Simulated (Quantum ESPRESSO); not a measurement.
# Ag3TeBr (invented, antiperovskite type): band edges, effective masses and transport, part 3 of 7

How do electrons and holes move in Ag3TeBr (invented, antiperovskite type)? Find the band edges, their curvature and the transport coefficients against doping.

Quantum ESPRESSO 7.5; DFT PBE, scalar-relativistic, plane waves, SSSP efficiency pseudopotentials.

So far, gap on the ground-state mesh (eV): step 3 (relaxation) 1.27. The relaxed cell has a = 5.370 Å (conventional setting).

## (4) Ground state

The self-consistent density of the unstrained cell, on which its band runs build.

File scf.in:

```
&CONTROL
  calculation = 'scf'
  prefix      = 'x'
  outdir      = './tmp'
  pseudo_dir  = './pseudo'
  tprnfor     = .true.
  tstress     = .true.
/
&SYSTEM
  ibrav       = 0
  nat         = 5
  ntyp        = 3
  ecutwfc     = 45.0
  ecutrho     = 360.0
  occupations = 'smearing'
  smearing    = 'mv'
  degauss     = 0.02
/
&ELECTRONS
  conv_thr         = 1.0d-12
  mixing_beta      = 0.7
  electron_maxstep = 100
/
ATOMIC_SPECIES
 Br     79.9040  Br.upf
 Te    127.6000  Te.upf
 Ag    107.8682  Ag.upf
CELL_PARAMETERS angstrom
     5.369742686    0.000000000    0.000000000
     0.000000000    5.369742686    0.000000000
     0.000000000    0.000000000    5.369742686
ATOMIC_POSITIONS crystal
 Br     0.000000000   0.000000000   0.000000000
 Te     0.500000000   0.500000000   0.500000000
 Ag     0.500000000   0.500000000   0.000000000
 Ag     0.500000000   0.000000000   0.500000000
 Ag     0.000000000   0.500000000   0.500000000
K_POINTS automatic
 6 6 6 0 0 0
```

The run is started by

```console
OMP_NUM_THREADS=1 mpirun -n 4 pw.x -nk 4 -in scf.in > scf.out
```

The program printed:

```text
[banner, memory and clock lines left out]
Program PWSCF v.7.5

     Message from routine setup:
     using ibrav=0 with symmetry is DISCOURAGED, use correct ibrav instead

     G-vector sticks info

     bravais-lattice index     =            0
     lattice parameter (alat)  =      10.1473  a.u.
     unit-cell volume          =    1044.8574 (a.u.)^3
     number of atoms/cell      =            5
     number of atomic types    =            3
     number of electrons       =        70.00
     number of Kohn-Sham states=           42
     kinetic-energy cutoff     =      45.0000  Ry
     charge density cutoff     =     360.0000  Ry
     scf convergence threshold =      1.0E-12
     mixing beta               =       0.7000
     number of iterations used =            8  plain     mixing
     Exchange-correlation= PBE
                           (   1   4   3   4   0   0   0)

     celldm(1)=  10.147343  celldm(2)=   0.000000  celldm(3)=   0.000000
     celldm(4)=   0.000000  celldm(5)=   0.000000  celldm(6)=   0.000000

     crystal axes: (cart. coord. in units of alat)
               a(1) = (   1.000000   0.000000   0.000000 )
               a(2) = (   0.000000   1.000000   0.000000 )
               a(3) = (   0.000000   0.000000   1.000000 )

     reciprocal axes: (cart. coord. in units 2 pi/alat)
               b(1) = (  1.000000  0.000000  0.000000 )
               b(2) = (  0.000000  1.000000  0.000000 )
               b(3) = (  0.000000  0.000000  1.000000 )

     PseudoPot. # 1 for Br read from file:
     ./pseudo/Br.upf
     Pseudo is Ultrasoft + core correction, Zval =  7.0
     Using radial grid of  879 points,  6 beta functions with:
                l(1) =   0
                l(2) =   0
                l(3) =   1
                l(4) =   1
                l(5) =   2
                l(6) =   2
     Q(r) pseudized with  8 coefficients,  rinner =    1.100   1.100   1.100
                                                       1.100   1.100

     PseudoPot. # 2 for Te read from file:
     ./pseudo/Te.upf
     Pseudo is Ultrasoft + core correction, Zval =  6.0
     Using radial grid of  891 points,  5 beta functions with:
                l(1) =   0
                l(2) =   0
                l(3) =   1
                l(4) =   1
                l(5) =   2
     Q(r) pseudized with  6 coefficients,  rinner =    1.800   1.800   1.800
                                                       1.800   1.800

     PseudoPot. # 3 for Ag read from file:
     ./pseudo/Ag.upf
     Pseudo is Norm-conserving, Zval = 19.0
     Using radial grid of 1398 points,  6 beta functions with:
                l(1) =   0
                l(2) =   0
                l(3) =   1
                l(4) =   1
                l(5) =   2
                l(6) =   2

     atomic species   valence    mass     pseudopotential
     Br                7.00    79.90400     Br( 1.00)
     Te                6.00   127.60000     Te( 1.00)
     Ag               19.00   107.86820     Ag( 1.00)

     48 Sym. Ops., with inversion, found

   Cartesian axes

     site n.     atom                  positions (alat units)
         1        Br     tau(   1) = (   0.0000000   0.0000000   0.0000000  )
         2        Te     tau(   2) = (   0.5000000   0.5000000   0.5000000  )
         3        Ag     tau(   3) = (   0.5000000   0.5000000   0.0000000  )
         4        Ag     tau(   4) = (   0.5000000   0.0000000   0.5000000  )
         5        Ag     tau(   5) = (   0.0000000   0.5000000   0.5000000  )

     number of k points=    20  Marzari-Vanderbilt smearing, width (Ry)=  0.0200
                       cart. coord. in units 2pi/alat
        k(    1) = (   0.0000000   0.0000000   0.0000000), wk =   0.0092593
        k(    2) = (   0.0000000   0.0000000   0.1666667), wk =   0.0555556
        k(    3) = (   0.0000000   0.0000000   0.3333333), wk =   0.0555556
        k(    4) = (   0.0000000   0.0000000  -0.5000000), wk =   0.0277778
        k(    5) = (   0.0000000   0.1666667   0.1666667), wk =   0.1111111
        k(    6) = (   0.0000000   0.1666667   0.3333333), wk =   0.2222222
        k(    7) = (   0.0000000   0.1666667  -0.5000000), wk =   0.1111111
        k(    8) = (   0.0000000   0.3333333   0.3333333), wk =   0.1111111
        k(    9) = (   0.0000000   0.3333333  -0.5000000), wk =   0.1111111
        k(   10) = (   0.0000000  -0.5000000  -0.5000000), wk =   0.0277778
        k(   11) = (   0.1666667   0.1666667   0.1666667), wk =   0.0740741
        k(   12) = (   0.1666667   0.1666667   0.3333333), wk =   0.2222222
        k(   13) = (   0.1666667   0.1666667  -0.5000000), wk =   0.1111111
        k(   14) = (   0.1666667   0.3333333   0.3333333), wk =   0.2222222
        k(   15) = (   0.1666667   0.3333333  -0.5000000), wk =   0.2222222
        k(   16) = (   0.1666667  -0.5000000  -0.5000000), wk =   0.0555556
        k(   17) = (   0.3333333   0.3333333   0.3333333), wk =   0.0740741
        k(   18) = (   0.3333333   0.3333333  -0.5000000), wk =   0.1111111
        k(   19) = (   0.3333333  -0.5000000  -0.5000000), wk =   0.0555556
        k(   20) = (  -0.5000000  -0.5000000  -0.5000000), wk =   0.0092593

     Dense  grid:   120473 G-vectors     FFT dimensions: (  64,  64,  64)

     Smooth grid:    42691 G-vectors     FFT dimensions: (  45,  45,  45)

     Initial potential from superposition of free atoms

     starting charge      69.9989, renormalised to      70.0000
     Starting wfcs are   38 randomized atomic wfcs +    4 random wfcs

     per-process dynamical memory:    91.2 Mb

     Self-consistent Calculation

     iteration #  1     ecut=    45.00 Ry     beta= 0.70
     Davidson diagonalization with overlap
     ethr =  1.00E-02,  avg # of iterations =  4.3

     Threshold (ethr) on eigenvalues was too large:
     Diagonalizing with lowered threshold

     Davidson diagonalization with overlap
     ethr =  5.42E-04,  avg # of iterations =  1.1

     total energy              =    -935.16404712 Ry
     estimated scf accuracy    <       0.36726306 Ry

     iteration #  2     ecut=    45.00 Ry     beta= 0.70
     Davidson diagonalization with overlap
     ethr =  5.25E-04,  avg # of iterations =  3.4

     WARNING: integrated charge=    70.00082516, expected=    70.00000000

     total energy              =    -935.25726530 Ry
     estimated scf accuracy    <       0.22672391 Ry

     iteration #  3     ecut=    45.00 Ry     beta= 0.70
     Davidson diagonalization with overlap
     ethr =  3.24E-04,  avg # of iterations =  2.6

     WARNING: integrated charge=    70.00032370, expected=    70.00000000

[...]
iteration #  5     ecut=    45.00 Ry     beta= 0.70
     Davidson diagonalization with overlap
     ethr =  1.56E-06,  avg # of iterations =  2.5

     WARNING: integrated charge=    70.00016354, expected=    70.00000000

     total energy              =    -935.31030897 Ry
     estimated scf accuracy    <       0.00008514 Ry

     iteration #  6     ecut=    45.00 Ry     beta= 0.70
     Davidson diagonalization with overlap
     ethr =  1.22E-07,  avg # of iterations =  2.0

     WARNING: integrated charge=    70.00010357, expected=    70.00000000

     total energy              =    -935.31031893 Ry
     estimated scf accuracy    <       0.00000788 Ry

     iteration #  7     ecut=    45.00 Ry     beta= 0.70
     Davidson diagonalization with overlap
     ethr =  1.13E-08,  avg # of iterations =  2.5

     WARNING: integrated charge=    70.00010304, expected=    70.00000000

     total energy              =    -935.31032258 Ry
     estimated scf accuracy    <       0.00000235 Ry

     iteration #  8     ecut=    45.00 Ry     beta= 0.70
     Davidson diagonalization with overlap
     ethr =  3.35E-09,  avg # of iterations =  2.0

     WARNING: integrated charge=    70.00010222, expected=    70.00000000

     total energy              =    -935.31032317 Ry
     estimated scf accuracy    <       0.00000001 Ry

     iteration #  9     ecut=    45.00 Ry     beta= 0.70
     Davidson diagonalization with overlap
     ethr =  1.60E-11,  avg # of iterations =  5.0

     WARNING: integrated charge=    70.00010244, expected=    70.00000000

     total energy              =    -935.31032322 Ry
     estimated scf accuracy    <       0.00000003 Ry

     iteration # 10     ecut=    45.00 Ry     beta= 0.70
     Davidson diagonalization with overlap
     ethr =  1.60E-11,  avg # of iterations =  2.0

     WARNING: integrated charge=    70.00010251, expected=    70.00000000

     total energy              =    -935.31032322 Ry
     estimated scf accuracy    <          1.1E-11 Ry

     iteration # 11     ecut=    45.00 Ry     beta= 0.70
     Davidson diagonalization with overlap
     ethr =  1.00E-13,  avg # of iterations =  3.5

     WARNING: integrated charge=    70.00010251, expected=    70.00000000

     total energy              =    -935.31032321 Ry
     estimated scf accuracy    <          1.5E-11 Ry

     iteration # 12     ecut=    45.00 Ry     beta= 0.70
     Davidson diagonalization with overlap
     ethr =  1.00E-13,  avg # of iterations =  1.6

     End of self-consistent calculation

          k = 0.0000 0.0000 0.0000 (  5377 PWs)   bands (ev):

   -84.9933 -84.9931 -84.9931 -48.5997 -48.5997 -48.5997 -48.3876 -48.3876
   -48.3876 -48.3873 -48.3873 -48.3873  -6.8614  -5.7162   2.1837   2.1837
     2.1837   2.3609   2.3609   2.7421   2.7421   2.9619   2.9619   2.9619
     2.9759   2.9759   2.9759   3.0637   3.1716   3.3322   3.3322   3.3322
     5.1555   5.1555   5.1555   7.0518   7.7268   7.7268  13.2709  13.2850
    13.2851  13.2851

          k = 0.0000 0.0000 0.1667 (  5338 PWs)   bands (ev):

   -84.9933 -84.9931 -84.9931 -48.5997 -48.5997 -48.5996 -48.3876 -48.3876
   -48.3876 -48.3874 -48.3874 -48.3873  -6.8553  -5.6695   1.8096   2.1602
     2.1602   2.1892   2.3620   2.7305   2.7305   2.7352   2.7708   2.9232
     2.9605   2.9605   2.9621   2.9705   3.1509   3.6668   3.6668   3.6735
     4.9939   5.1700   5.1700   7.5114   7.7802   8.2861  12.4752  12.5664
    12.5664  12.9211

          k = 0.0000 0.0000 0.3333 (  5306 PWs)   bands (ev):

   -84.9933 -84.9932 -84.9931 -48.5997 -48.5997 -48.5995 -48.3876 -48.3876
   -48.3876 -48.3874 -48.3874 -48.3874  -6.8434  -5.5698   1.0454   2.0984
     2.0984   2.2004   2.3645   2.5384   2.5384   2.6891   2.8423   2.8952
     2.9326   2.9326   2.9594   2.9622   3.0958   3.8768   4.1058   4.1058
     4.7995   5.1742   5.1742   7.9036   8.0209   9.9515  11.5602  11.8634
    11.8634  12.4144

          k = 0.0000 0.0000-0.5000 (  5358 PWs)   bands (ev):

   -84.9933 -84.9932 -84.9931 -48.5997 -48.5997 -48.5995 -48.3877 -48.3875
[...]
11.6150  12.3511

          k = 0.0000 0.1667 0.1667 (  5307 PWs)   bands (ev):

[...]
12.2698  12.6195

          k = 0.0000 0.1667 0.3333 (  5313 PWs)   bands (ev):

[...]
11.8757  12.0951

          k = 0.0000 0.1667-0.5000 (  5324 PWs)   bands (ev):

[...]
11.8687  12.3429

          k = 0.0000 0.3333 0.3333 (  5315 PWs)   bands (ev):

[...]
11.4302  12.0514

          k = 0.0000 0.3333-0.5000 (  5340 PWs)   bands (ev):

[...]
11.9588  12.6201

          k = 0.0000-0.5000-0.5000 (  5280 PWs)   bands (ev):

[...]
12.2793  13.1368

          k = 0.1667 0.1667 0.1667 (  5305 PWs)   bands (ev):

[...]
11.3418  13.4836

          k = 0.1667 0.1667 0.3333 (  5313 PWs)   bands (ev):

[...]
11.2818  13.1206

          k = 0.1667 0.1667-0.5000 (  5308 PWs)   bands (ev):

[...]
11.9452  13.0720

          k = 0.1667 0.3333 0.3333 (  5339 PWs)   bands (ev):

[...]
10.6918  13.1935

          k = 0.1667 0.3333-0.5000 (  5318 PWs)   bands (ev):

[...]
12.1282  13.3026

          k = 0.1667-0.5000-0.5000 (  5352 PWs)   bands (ev):

[...]
12.2944  13.2464

          k = 0.3333 0.3333 0.3333 (  5346 PWs)   bands (ev):

[...]
10.3810  14.4272

          k = 0.3333 0.3333-0.5000 (  5314 PWs)   bands (ev):

[...]
12.1935  13.3432

          k = 0.3333-0.5000-0.5000 (  5348 PWs)   bands (ev):

[...]
0.7393   2.5507   2.5507   2.5828   2.5966   2.5966   2.6268   2.7748
     3.0150   3.0382   3.0382   3.0499   3.0510   4.2221   4.2221   4.7117
     4.8916   5.2695   5.2695   9.3945   9.9270   9.9270  10.2356  12.2482
    12.2482  13.2513

          k =-0.5000-0.5000-0.5000 (  5400 PWs)   bands (ev):

   -84.9932 -84.9932 -84.9932 -48.6029 -48.5977 -48.5977 -48.3886 -48.3886
   -48.3886 -48.3863 -48.3863 -48.3863  -6.8218  -5.0153   0.4493   0.4493
     0.4493   2.5596   2.5596   2.5596   2.6046   2.6046   2.6046   2.7887
     3.0484   3.0484   3.0756   3.0756   3.0756   4.5369   4.5369   4.5369
     4.9066   4.9066   4.9066   9.7586   9.7586   9.7586  12.2187  12.2187
    12.2187  13.2538

     the Fermi energy is     6.6716 ev

     WARNING: integrated charge=    70.00010251, expected=    70.00000000

!    total energy              =    -935.31032322 Ry
     estimated scf accuracy    <          2.1E-13 Ry
     smearing contrib. (-TS)   =       0.00000146 Ry
     internal energy E=F+TS    =    -935.31032467 Ry

     The total energy is F=E-TS. E is the sum of the following terms:
     one-electron contribution =    -632.56230060 Ry
     hartree contribution      =     328.95100581 Ry
     xc contribution           =    -121.85743144 Ry
     ewald contribution        =    -509.84159845 Ry

     convergence has been achieved in  12 iterations

     Forces acting on atoms (cartesian axes, Ry/au):

     atom    1 type  1   force =     0.00000000    0.00000000    0.00000000
     atom    2 type  2   force =     0.00000000    0.00000000    0.00000000
     atom    3 type  3   force =     0.00000000    0.00000000    0.00000000
     atom    4 type  3   force =     0.00000000    0.00000000    0.00000000
     atom    5 type  3   force =     0.00000000    0.00000000    0.00000000

     Total force =     0.000000     Total SCF correction =     0.000000

     Computing stress (Cartesian axis) and pressure

          total   stress  (Ry/bohr**3)                   (kbar)     P=       -5.88
  -0.00003999   0.00000000   0.00000000           -5.88        0.00        0.00
   0.00000000  -0.00003999   0.00000000            0.00       -5.88        0.00
   0.00000000   0.00000000  -0.00003999            0.00        0.00       -5.88

     XML data file, charge density, pseudopotentials, collected wavefunctions
```

The job ended after 55 s (4 MPI ranks of Intel Xeon Platinum 8488C (Sapphire Rapids), shared host; peak memory 0.21 GiB; 3.7 min of CPU time).

At this level the gap is 1.27 eV on the k-mesh of the self-consistent run, which can miss the band edges.

[end of part 3 of 7]

[Launcher and loader lines and one remark on files are left out of these logs.]

[Logs are printed without paths, hosts, clocks, repeated set-up lines and the standing remarks that a program may print on its own settings, such as how far it seeks lower states.]

[Hosts, paths, dates, database ids (printed as entryN), source tags and the programs' standing remarks are cut or masked in the printed files.]
